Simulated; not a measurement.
# Quasiparticle gap of Ge3H2 (hydrogen-terminated (110) film, 3 layers)

How far does one-shot GW move the PBEsol gap of Ge3H2 (hydrogen-terminated (110) film, 3 layers)?

Main program and level: unnamed code; PBEsol, then G0W0 on it, plane waves, PAW.

### Step 1. The starting structure

The cell holds 10 atoms: 6 Ge and 4 H. Cell: a = 4.001 Å, b = 5.658 Å, c = 36.100 Å, α = 90.0°, β = 90.0°, γ = 90.0°. It derives from Ge. Vacuum lies along c.

The structure was relaxed with PBEsol (ions only). The runs that relaxed it are not among those shown. The Coulomb interaction is cut off across the vacuum.

### Step 2. Bands along the symmetry lines

The cheap functional maps the bands first; the places of the edges decide which points the dearer methods must see.

This step: DFT, PBEsol, plane waves, PAW; PAW set soft_1.

Contents of input.yaml:

```yaml
crystal:
  lattice:
    - [4.000810168, 0.0, 0.0]
    - [0.0, 5.658, 0.0]
    - [0.0, 0.0, 36.1]
  atoms:
    - { symbol: Ge, position: [0.0, 0.0028933732, 0.4454476019] }
    - { symbol: Ge, position: [0.0, 0.7498390327, 0.5] }
    - { symbol: Ge, position: [0.5, 0.5001609673, 0.5] }
    - { symbol: Ge, position: [0.5, 0.2471066268, 0.4454476019] }
    - { symbol: Ge, position: [0.0, 0.0028933732, 0.5545523981] }
    - { symbol: Ge, position: [0.5, 0.2471066268, 0.5545523981] }
    - { symbol: H, position: [0.0, 0.8434685722, 0.4104954559] }
    - { symbol: H, position: [0.5, 0.4065314278, 0.4104954559] }
    - { symbol: H, position: [0.0, 0.8434685722, 0.5895045441] }
    - { symbol: H, position: [0.5, 0.4065314278, 0.5895045441] }
  periodic: [true, true, false]
kpoints:
  mp_grid: { grid: [6, 4, 1] }
  band_path:
    path: [[0, 0, 0], [0.5, 0, 0], [0.5, 0.5, 0], [0, 0.5, 0], [0, 0, 0]]
    npoints: 10
hamiltonian:
  xc: pbesol
  pseudopotentials: { kind: paw, paw: { folder: soft_1 }, xc_functional: pbe }
scf:
  occupations: { method: fermi_dirac, width: 0.02 }
  n_extra_bands: 7
output:
  eigenvalues: true
  write_density: true
  write_potential: true
  elf: true
  volumetric_format: npy
```

Run with:

```bash
$ dft run input.yaml --threads 3 --pin off --max-ram 92160MiB --backend cuda --events-out ev --progress --plain --runs-dir out --devices 1 --max-vram 13GiB
```

Numbers of over 12 decimals in the logs are rounded to 6 here.

The log of the run:

```text
scf.n_extra_bands = 7 over 44 filled bands (N_el = 88.0): the run solves 51 bands
GPUs: using 1 of 1 available (devices: 1).
Engine: dft, x86_64-unknown-linux-gnu
Pseudopotentials: kind: paw
Pseudopotential: Ge, paw, valence charge 14, recommended cutoff 420 eV (normal), soft_1/Ge.paw
Pseudopotential: H, paw, valence charge 1, recommended cutoff 420 eV (normal), soft_1/H.paw
Functional definition: PBEsol
  exchange = pbesol_x
  correlation = pbesol_c
device memory: the entry about to start is reckoned to put 6.6 GiB on a device that reports 55.1 GiB free (of which the cap on the GPU budget leaves the run 13.0 GiB)
GPU FFT provider: cuFFT
GPU libraries: cuBLAS 13.8.2, cuFFT 12.4.0, cuSOLVER 12.3.4
Crystal: 10 atoms, lattice volume = 817.181 Å³
Basis set: ecut = 420 eV, 16051 PW (Γ)
Bands: 51, of which v1, the nominal top of the filled ones, is band 44 counted from 1 (43 counted from 0)
Symmetry: 8 space group operations
Space group: Pmma (ITA 51), of the structure as read, at distance tolerance 9.3e-5 Å
k-points: 12 of 24
Non-local potential: Ge, projectors of the file, l = 0: 2, l = 1: 2, l = 2: 3, l = 3: 1
Non-local potential: H, projectors of the file, l = 0: 2, l = 1: 1
PAW form: soft (Blöchl's): semilocal exchange-correlation on the pseudo side does not see the compensation charge
PAW frozen core: Ge, regenerated for the run's functional, and the local potential with it (the file was generated under x = pbe(κ = 0.804, μ = 0.219515), c = pbe(β = 0.066725))
PAW one-centre angular grid: Ge, 590 points (default); XC on 64 Gauss nodes
PAW one-centre angular grid: H, 110 points (default); XC on 64 Gauss nodes
Initial density: superposition of atomic densities (neutral atoms: chi_scale 0, normalization atom)
Initial wavefunctions: pseudopotential atomic-orbital guess
GPU buffer pool allocated for 262440 grid points (all kernels)
GPU transforms: local potential and band sums: pruned to the plane-wave sphere, on 27×40×243
Functional: x = pbesol(κ = 0.804, μ = 0.123457), c = pbesol(β = 0.046)
SCF iter   1: F=—  HF=-25583.536147 eV  |F-HF|=—  |Δ(HF+E_count)|=         —  Δρ=2.33e-2  dr2=3.74e0  ethr=3.10e-3  ⟨swp⟩=11.1  Hψ=2787  notcnv=0
preconditioner: auto → Resta (q_TF=auto, 1.882 Å⁻¹)  ε∞=1.3  [insulator: Δε(μ)=1.253 eV  Ē_g=21.376 eV  σ=0.020 eV  W_gap=1.00  n_scr=76 (ndim 8)  ℏωp=12.2 eV  f_vac=0.748  D(μ)=0.00/eV (n_scr^D=0)  ε∞_Penn≈1.3  vacuum switching on, ρ_ref=3.3e-2 e/Å³]
SCF iter   2: F=—  HF=-25582.649265 eV  |F-HF|=—  |Δ(HF+E_count)|=   8.87e-1  Δρ=1.01e-2  dr2=7.01e-1  ethr=3.10e-3  ⟨swp⟩=3.0  Hψ=912  notcnv=0  defer=28
SCF iter   3: F=—  HF=-25582.510172 eV  |F-HF|=—  |Δ(HF+E_count)|=   1.39e-1  Δρ=1.75e-3  dr2=1.08e-1  ethr=7.97e-4  ⟨swp⟩=4.4  Hψ=895  notcnv=0  defer=28
SCF iter   4: F=—  HF=-25582.485547 eV  |F-HF|=—  |Δ(HF+E_count)|=   2.46e-2  Δρ=8.91e-4  dr2=5.07e-3  ethr=1.23e-4  ⟨swp⟩=4.2  Hψ=1009  notcnv=0  defer=28
SCF iter   5: F=—  HF=-25582.485608 eV  |F-HF|=—  |Δ(HF+E_count)|=   6.19e-5  Δρ=2.27e-4  dr2=4.30e-4  ethr=5.76e-6  ⟨swp⟩=3.2  Hψ=957  notcnv=0  defer=29
SCF iter   6: F=—  HF=-25582.485641 eV  |F-HF|=—  |Δ(HF+E_count)|=   3.23e-5  Δρ=4.17e-5  dr2=1.45e-5  ethr=4.88e-7  ⟨swp⟩=3.7  Hψ=1297  notcnv=0  defer=29
SCF iter   7: F=—  HF=-25582.485872 eV  |F-HF|=—  |Δ(HF+E_count)|=   2.31e-4  Δρ=1.42e-5  dr2=1.22e-6  ethr=1.65e-8  ⟨swp⟩=2.7  Hψ=1135  notcnv=0  defer=29
SCF iter   8: F=—  HF=-25582.485872 eV  |F-HF|=—  |Δ(HF+E_count)|=   2.38e-7  Δρ=5.39e-6  dr2=1.75e-7  ethr=1.39e-9  ⟨swp⟩=2.6  Hψ=1130  notcnv=0  defer=29
SCF iter   9: F=-25582.485873 eV  HF=-25582.485873 eV  |F-HF|=9.52e-9  |Δ(HF+E_count)|=   1.95e-7  Δρ=1.12e-6  dr2=9.06e-9  ethr=1.14e-10  ⟨swp⟩=15.9  Hψ=2620  notcnv=0
SCF 1 converged in 9 iterations: F = -25582.485873 eV  dr2 = 9.06e-9
  greatest PAW one-centre occupation: 0.998 electrons in one spin orbital (limit 2), on the Ge atom at site 5 (counted from 0), in its partial waves of l = 2
device memory: the entry about to start is reckoned to put 4.9 GiB on a device that reports 54.9 GiB free (of which the cap on the GPU budget leaves the run 13.0 GiB)
NSCF: frozen V_eff on 41 k-points
WARN: The output density's exchange-correlation potential varies sharply where the density is thin. Do not read a vacuum level from v_tot or v_xc, or from such a field of the output density. On a cell that repeats whose density bears no net charge and no dipole along the vacuum's axis use v_es (v_loc + v_h of the components); under efield.dipole_correction with no amplitude use v_es + v_field, which holds any externa [...]
SCF converged after 9 iterations
Free energy (F): -25582.485873 eV
Harris-Foulkes:  -25582.485873 eV  (|F-HF|=9.52e-9)
Internal energy: -25582.485873 eV  (E = F + TS)
E sigma→0 (E₀):  -25582.485873 eV
Fermi energy:    -3.931707 eV
--- Per-component energies (eV) ---
  E_band       = -2000.163801
  E_kinetic    = 607.734019
  E_local      = -230896.778590  (includes V_loc(G=0)·N_el)
  E_nonlocal   = 1323.610738
  E_hartree    = 114580.471549
  E_xc         = -458.579784
  E_vxc        = -432.692889  (∫ρ·V_xc dr)
  E_paw        = -11842.195997  (= ΣΔE_a)
  E_vpaw       = -1762.967087  (= ΣTr[D̂ρ^β])
  E_aug_tail   = -0.003477  (compensation charges beyond the density's cutoff)
  E_ewald      = 101097.748044
  E_core_change = 5.507627  (= ΣΔE_core)
  E_smearing   = -0.000000  (= −TS)
  E_closure    = 0.000000  (closes the sum)
  Σ components = -25582.485873   (vs F -25582.485873, Δ=0.00e0)
--- Band table (eV; the first three rows and the last of 12) ---
  k-point 0: bands = [... 40 lower, -5.9050, -5.6437, -5.5891, -4.5024, -3.0426, -2.6541, -2.2181, -1.9479 (-1.9479°), ... 3 higher]
  k-point 1: bands = [... 40 lower, -6.0218, -5.7127, -5.6071, -5.0143, -3.0594, -2.8969, -2.6752, -1.5840 (-1.5840°), ... 3 higher]
  k-point 2: bands = [... 40 lower, -5.9429, -5.8463, -5.6789, -5.5690, -3.3610, -2.9132, -2.6054, -1.3785, ... 3 higher]
  k-point 11: bands = [... 40 lower, -6.8340, -6.8340, -6.3989, -6.3989, -2.3335, -2.3335, -0.6455, -0.6455, ... 3 higher]
  ° read free of the cell's end (the report's vacuum.weakly_bound_levels)
```

Elapsed: 20 s, on 1 × NVIDIA H100 80GB HBM3 (shared by 6 runs) with 3 threads of AMD EPYC 7R13 (Zen 3), shared host; peak memory 1.2 GiB; 24 s of CPU time.

This step gave:

```
filled bands                    : 44
gap                             : 1.141 eV
valence top at                  : Γ
conduction bottom at            : Y
least direct gap                : 1.460 eV
cell height                     : 36.1 Å
thickness between outer atoms   : 6.462 Å
ionisation potential (top face) : 4.503 eV
electron affinity (top face)    : 3.361 eV
```

The gap is indirect, with the least direct gap 0.32 eV higher.

Electronic bands along the path, in eV, zero at the top of the highest nominally filled band:

```
  point  band 41  band 42  band 43  band 44  band 45  band 46  band 47  band 48
      Γ    -1.40    -1.14    -1.09     0.00     1.46     1.85     2.28     2.55
halfway    -2.77    -2.32    -1.67    -1.53     1.96     2.42     2.98     3.01
      X    -3.09    -3.09    -2.11    -2.11     1.85     1.85     2.36     2.36
halfway    -2.32    -2.32    -2.26    -2.26     1.99     1.99     2.80     2.80
      S    -2.33    -2.33    -1.90    -1.90     2.17     2.17     3.86     3.86
halfway    -2.49    -1.78    -1.74    -1.39     2.28     2.61     3.34     3.86
      Y    -1.44    -1.34    -1.18    -1.07     1.14     1.59     1.90     3.12
halfway    -1.52    -1.21    -1.10    -0.51     1.44     1.61     1.83     2.92
      Γ    -1.40    -1.14    -1.09     0.00     1.46     1.85     2.28     2.55
```

ELF in the cb plane at fractional x = 0.000, with atoms of Ge and H within 0.2 Å of it. It is the smooth field of the valence electrons, not physical close to the nuclei.

Ten even steps from '0' (0.00 × 1e-1) to '9' (9.98 × 1e-1), each cell a mean:
```
02589997311367545752114799974100000000000000
14899999633576434775337999997300000000000000
15899999744674212576458999998410000000000000
02799999733553241455348999996200000000000000
00257887311344222443114788741000000000000000
00001221000234434431000122100000000000000000
00000000000023444310000000000000000000000000
00000000000001232100000000000000000000000000
00000000000000010000000000000000000000000000
00000000000000000000000000000000000000000000
00000001222100000012222100000000000000000000
00000013444320000124444210000000000000000000
00000123444432000234444320000000000000000000
00001233322343112343223332100000000000000000
00135664233245434542323566531000000000000000
```
Columns run along c (16.0 Å, from fractional 0.35 to 0.79 of the cell), rows up along b (5.7 Å). Atoms in or near the plane, at fractional coordinates: Ge at (0.45, 0.00), Ge at (0.50, 0.75), Ge at (0.55, 0.00), H at (0.41, 0.84), H at (0.59, 0.84).

Electrostatic potential energy in the cb plane at fractional x = 0.000, with atoms of Ge and H within 0.2 Å of it. With pseudopotentials it is smooth inside the atoms' cores, unlike the true potential.

Ten even steps from '0' (-27 eV) to '9' (0 eV), each cell a mean:
```
99999863011047767730110478999999999999999999
99999402200264102552003105999999999999999999
99998303766761010266667205999999999999999999
99999868988850110168888768999999999999999999
99999999999861000279999999999999999999999999
99999999999985212689999999999999999999999999
99999999999998767899999999999999999999999999
99999999999999989999999999999999999999999999
99999999999999999999999999999999999999999999
99999999999999999999999999999999999999999999
99999999999999999999999999999999999999999999
99999998877899999988778999999999999999999999
99999987422579999874225799999999999999999999
99999984000058999840000689999999999999999999
99999973011037888720110489999999999999999999
```
Columns run along c (16.0 Å, from fractional 0.35 to 0.79 of the cell; values clipped at the 3rd and 97th percentile), rows up along b (5.7 Å). Atoms in or near the plane, at fractional coordinates: Ge at (0.45, 0.00), Ge at (0.50, 0.75), Ge at (0.55, 0.00), H at (0.41, 0.84), H at (0.59, 0.84).

### Step 3. The quasiparticle correction

Now the one-shot GW correction: screening in the RPA, then the self-energy of the levels asked for. This step takes PAW set soft_1 files.

This step: G0W0 on PBEsol, plane waves, PAW; PAW set soft_1.

input.yaml, the sections that differ from step 2:

```yaml
kpoints:
  mp_grid: { grid: [4, 4, 1] }
scf:
  occupations: { method: fixed }
  convergence: { dr2_threshold: 1.0e-10 }
gw:
  n_empty_bands: 1205
  ecut_chi: 75.0
  qp_bands: [v3, c3]
  qp_kpoints: band_edges
  screening: { model: contour_deformation }
# crystal, hamiltonian: as in step 2
# output: removed
```

The log of the run:

```text
GPUs: using 1 of 1 available (devices: 1).
[...]
GPU FFT provider: cuFFT
GPU libraries: cuBLAS 13.8.2, cuFFT 12.4.0, cuSOLVER 12.3.4
Crystal: 10 atoms, lattice volume = 817.181 Å³
Basis set: ecut = 420 eV, 16051 PW (Γ)
Bands: 54, of which v1, the nominal top of the filled ones, is band 44 counted from 1 (43 counted from 0)
Symmetry: 8 space group operations
[...]
k-points: 9 of 16
[...]
GPU buffer pool allocated for 262440 grid points (all kernels)
[...]
SCF iter   1: F=—  HF=-25583.429111 eV  |F-HF|=—  |Δ(HF+E_count)|=         —  Δρ=2.34e-2  dr2=3.78e0  ethr=3.10e-3  ⟨swp⟩=5.8  Hψ=1732  notcnv=0  defer=71
[...]
SCF iter  11: F=-25582.372626 eV  HF=-25582.372626 eV  |F-HF|=2.26e-10  |Δ(HF+E_count)|=  5.09e-11  Δρ=4.29e-8  dr2=1.81e-11  ethr=1.00e-12  ⟨swp⟩=17.2  Hψ=2555  notcnv=0
SCF 1 converged in 11 iterations: F = -25582.372626 eV  dr2 = 1.81e-11
[...]
NSCF: frozen V_eff on 9 k-points
the band table was solved once the SCF had ended and its energy, with any forces and stress, was formed, with the checks that follow a solve (2406 applications of the Hamiltonian). They found nothing against the state; the energy, forces and stress were not computed again (output.eigenvalues in the input reference)
[...]
G₀W₀ screening: q 1/9
[... further progress lines ...]
SCF converged after 11 iterations
Free energy (F): -25582.372626 eV
[...]
Internal energy: -25582.372626 eV  (E = F + TS)
E sigma→0 (E₀):  -25582.372626 eV
Fermi energy:    -4.485421 eV
[...]
--- Band table (eV; the first three rows and the last of 9) ---
  k-point 0: bands = [... 40 lower, -5.8936, -5.6287, -5.5783, -4.4854, -3.0320, -2.6439, -2.2100, -1.9393 (-1.9393°), ... 6 higher]
  k-point 1: bands = [... 40 lower, -6.0099, -5.7012, -5.5920, -4.9975, -3.0495, -2.8868, -2.6663, -1.5754 (-1.5753°), ... 6 higher]
  k-point 2: bands = [... 40 lower, -5.9279, -5.8285, -5.6662, -5.5539, -3.3517, -2.9032, -2.5963, -1.3678, ... 6 higher]
  k-point 8: bands = [... 40 lower, -6.8220, -6.8220, -6.3858, -6.3858, -2.3194, -2.3194, -0.6362, -0.6362, ... 6 higher]
  ° read free of the cell's end (the report's vacuum.weakly_bound_levels)
--- G₀W₀: contour deformation, 7 samples at zero and on the imaginary axis and 1 off it, 16 q-points, 1205 empty bands' worth ---
  eigenvalues of the whole cell's RPA ε∞ on this k-mesh (on a slab, of 1 + 4πα/V) = 1.1760, 2.4570, 5.1570; static W/v taken at q = 0 is 0.486775
  bands read: the sum over 1249 bands ends inside a degenerate multiplet in 3 slots, whose members it reads at an even weight; the widest, k=6: bands 1249 to 1250 (counted from 1) at 1/2 each
  gw.qp_kpoints: band_edges: 5 of 9 stored k-points solved, in 1 pass; an edge of the gap read off the rows below is read off those points alone
    valence top: of the k-points left out ik 4 came nearest to being solved in a further pass, in band 44 (counted from 1, as in the quasiparticle table): it holds the edge there only if its correction is more favourable than any solved in that band by at least 1.345 eV; those differ by 0.167 eV
    conduction bottom: of the k-points left out ik 3 came nearest to being solved in a further pass, in band 45 (counted from 1, as in the quasiparticle table): it holds the edge there only if its correction is more favourable than any solved in that band by at least 0.615 eV; those differ by 0.228 eV
    ik  band        ε_KS         Σx   Σc(E_QP)       V_xc       Z   E_QP_lin       E_QP  E_QP is
     0    42     -5.6287   -15.3931     1.2740   -13.5578  0.7333    -6.2010    -6.1900  root
     0    43     -5.5783   -14.5575     1.0435   -12.9720  0.7393    -6.1293    -6.1203  root
     0    44     -4.4854   -15.5668     0.8248   -14.2696  0.7460    -4.9642    -4.9579  root
     0    45     -3.0320    -7.4838    -3.5699   -11.4769  0.7519    -2.6034    -2.6089  root
     0    46     -2.6439   -10.9085    -3.6566   -15.3424  0.7429    -1.8462    -1.8665  root
     0    47     -2.2100    -8.4782    -3.7886   -12.8548  0.7384    -1.6101    -1.6220  root
     1    42     -5.7012   -15.5262     1.2386   -13.7317  0.7362    -6.2664    -6.2569  root
     1    43     -5.5920   -15.4337     1.2618   -13.6140  0.7337    -6.1603    -6.1499  root
     1    44     -4.9975   -15.3441     0.9752   -13.8749  0.7416    -5.4986    -5.4915  root
     1    45     -3.0495    -9.3832    -3.4256   -13.4313  0.7513    -2.4151    -2.4270  root
     1    46     -2.8868    -7.5822    -3.5415   -11.5604  0.7509    -2.4442    -2.4501  root
     1    47     -2.6663    -9.1481    -3.5349   -13.2809  0.7459    -2.0562    -2.0685  root
     2    42     -5.8285   -15.2074     1.3114   -13.3853  0.7350    -6.3484    -6.3391  root
     2    43     -5.6662   -15.0811     1.1386   -13.4076  0.7375    -6.2097    -6.2010  root
     2    44     -5.5539   -15.4823     1.2523   -13.6746  0.7351    -6.1197    -6.1093  root
     2    45     -3.3517    -9.1268    -3.3374   -13.0648  0.7546    -2.7399    -2.7511  root
     2    46     -2.9032    -9.0930    -3.4002   -12.9940  0.7471    -2.3949    -2.4024  root
     2    47     -2.5963    -7.9789    -3.5214   -11.9781  0.7466    -2.1111    -2.1186  root
     6    42     -7.5797   -14.7310     1.8654   -12.2849  0.7108    -8.1728    -8.1604  root
     6    43     -6.6039   -14.9985     1.5735   -12.8226  0.7271    -7.2197    -7.2063  root
     6    44     -6.6039   -14.9985     1.5735   -12.8226  0.7271    -7.2197    -7.2063  root
     6    45     -2.6375    -6.7244    -3.4648   -10.5833  0.7583    -2.2388    -2.2435  root
     6    46     -2.6375    -6.7244    -3.4648   -10.5833  0.7583    -2.2388    -2.2435  root
     6    47     -2.1329    -7.3538    -3.5964   -11.3704  0.7505    -1.7070    -1.7127  root
     7    42     -6.8046   -15.0597     1.6040   -12.8696  0.7242    -7.4038    -7.3906  root
     7    43     -6.7459   -15.0538     1.7023   -12.7124  0.7235    -7.4005    -7.3850  root
     7    44     -6.7459   -15.0538     1.7023   -12.7124  0.7235    -7.4005    -7.3850  root
     7    45     -2.4991    -7.5542    -3.4851   -11.5127  0.7548    -2.0188    -2.0257  root
     7    46     -2.4991    -7.5542    -3.4851   -11.5127  0.7548    -2.0188    -2.0257  root
     7    47     -1.6906    -7.0966    -3.7127   -11.2532  0.7485    -1.2394    -1.2467  root
```

Run time: 97 s. Hardware: 1 × NVIDIA H100 80GB HBM3 (shared by 6 runs) with 3 threads; peak memory 6.7 GiB.

This step gave:

* bands summed: 1249
* plane waves in the screening matrix: 1165
* q-points in the mesh: 16
* G0W0 gap on the mesh: 2.207 eV
* k of the valence top: 0, 0, 0
* k of the conduction bottom: 0, -0.5, 0
* starting gap on the mesh: 1.134 eV
* Z at the valence top: 0.7460
* Z at the conduction bottom: 0.7546
* least direct G0W0 gap on the computed points: 2.349 eV

The gap on the mesh goes from 1.13 eV to 2.21 eV, a correction of +1.07 eV. Between the two edge states, bare exchange in place of the xc potential would open the gap by 5.24 eV, and correlation takes back 4.16 eV.

Limits: finite bands, cutoff and mesh; coarse mesh for a sheet; no spin-orbit coupling. v1 is the top filled band, c1 the lowest empty one. The levels before and after the correction (eV, zero at the valence-band top of each column):

```
           conduction bottom  valence top
Kohn-Sham               1.13         0.00
     G0W0               2.21         0.00
```

```
                   level  occupation  energy (eV)
Kohn-Sham           Γ v3           2       -1.143
Kohn-Sham           Γ v2           2       -1.093
Kohn-Sham           Γ v1           2        0.000
Kohn-Sham           Γ c1           0        1.453
Kohn-Sham           Γ c2           0        1.842
Kohn-Sham           Γ c3           0        2.275
Kohn-Sham  (0 -0.5 0) v3           2       -1.343
Kohn-Sham  (0 -0.5 0) v2           2       -1.181
Kohn-Sham  (0 -0.5 0) v1           2       -1.069
Kohn-Sham  (0 -0.5 0) c1           0        1.134
Kohn-Sham  (0 -0.5 0) c2           0        1.582
Kohn-Sham  (0 -0.5 0) c3           0        1.889
     G0W0           Γ v3           2       -1.232
     G0W0           Γ v2           2       -1.162
     G0W0           Γ v1           2        0.000
     G0W0           Γ c1           0        2.349
     G0W0           Γ c2           0        3.091
     G0W0           Γ c3           0        3.336
     G0W0  (0 -0.5 0) v3           2       -1.381
     G0W0  (0 -0.5 0) v2           2       -1.243
     G0W0  (0 -0.5 0) v1           2       -1.151
     G0W0  (0 -0.5 0) c1           0        2.207
     G0W0  (0 -0.5 0) c2           0        2.556
     G0W0  (0 -0.5 0) c3           0        2.839
```

How the two edges are built up, in eV (the quasiparticle level is the starting level plus Σx plus Σc less Vxc):

```
 run               edge  start      Σx     Σc     Vxc     Z     QP
G0W0        valence top  -4.49  -15.57   0.82  -14.27  0.75  -4.96
G0W0  conduction bottom  -3.35   -9.13  -3.34  -13.06  0.75  -2.75
```

(Continued in part 2 of 2.)

[Paths, hosts, dates, memory and timing lines, banners, echoed tables and standing remarks are left out of the program output.]

[Logs are printed without paths, hosts, clocks, repeated set-up lines and the standing remarks that a program may print on its own settings, such as how far it seeks lower states.]

[Runs of the session that timed out or met a known fault of the program may be left out.]

[Cells called generated may have been cut or substituted from an entry of the Crystallography Open Database or the Materials Project.]

[Hosts, paths, dates, database ids (printed as entryN), source tags and the programs' standing remarks are cut or masked in the printed files.]
